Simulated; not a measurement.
Records of electronic-structure calculations.

```xyz
5
Lattice="3.093 0.000 0.000 -1.547 2.679 0.000 0.000 0.000 32.600" Properties=species:S:1:pos:R:3 subject="Mo2CO2 monolayer: from the cell to its phonons" method="DFT PBE, scalar-relativistic, plane waves, PAW; PAW set soft_1" program="unnamed code" settings_of_one_run="cutoff 420 eV, 20×20×1 k-mesh, 4×4×1 q-mesh, Methfessel-Paxton occupations, smearing width 0.2 eV, PAW set soft 1" cost="2 runs, 52 min in all on 4 threads of Arm Neoverse V1, shared host (the runs of this entry)" notes="This run has no spin polarisation, although Mo can carry a moment. Values taken over the cell’s volume include its vacuum. The program’s warnings: symmetry narrowed by fft grid and vibrations at or below zero. With no gap, or one that is small against the smearing, the frequencies hang on the k mesh and the smearing, most of all near Kohn anomalies. In a sheet or slab the interpolated bending branch near Γ is rough, since the rotational sum rule isn’t imposed. The starting cell was built on a prototype and not taken from a measurement. These are harmonic frequencies at zero temperature: anharmonic shifts, linewidths and thermal expansion are left out." space_group_within_0p01_a="P-3m1" area_per_atom="1.66 Å²" electronic_character="no gap on this mesh" highest_optical_mode_at_the_zone_centre_no_lo_to_term="732 cm⁻¹" lowest_optical_zone_centre_mode="158 cm⁻¹" lowest_mode_on_the_q_mesh_acoustic_modes_at_gamma_apart="-143 cm⁻¹" highest_frequency_on_the_path_or_at_a_solved_wavevector="742 cm⁻¹" imaginary_modes_on_the_4x4x1_q_mesh="yes"
C     0.000    0.000   10.000
Mo    0.000    1.786   11.116
Mo    1.547    0.893    8.884
O     1.547    0.893   12.234
O     0.000    1.786    7.766
```

[Logs are printed without paths, hosts, clocks, repeated set-up lines and the standing remarks that a program may print on its own settings, such as how far it seeks lower states.]

[Hosts, paths, dates, database ids (printed as entryN), source tags and the programs' standing remarks are cut or masked in the printed files.]
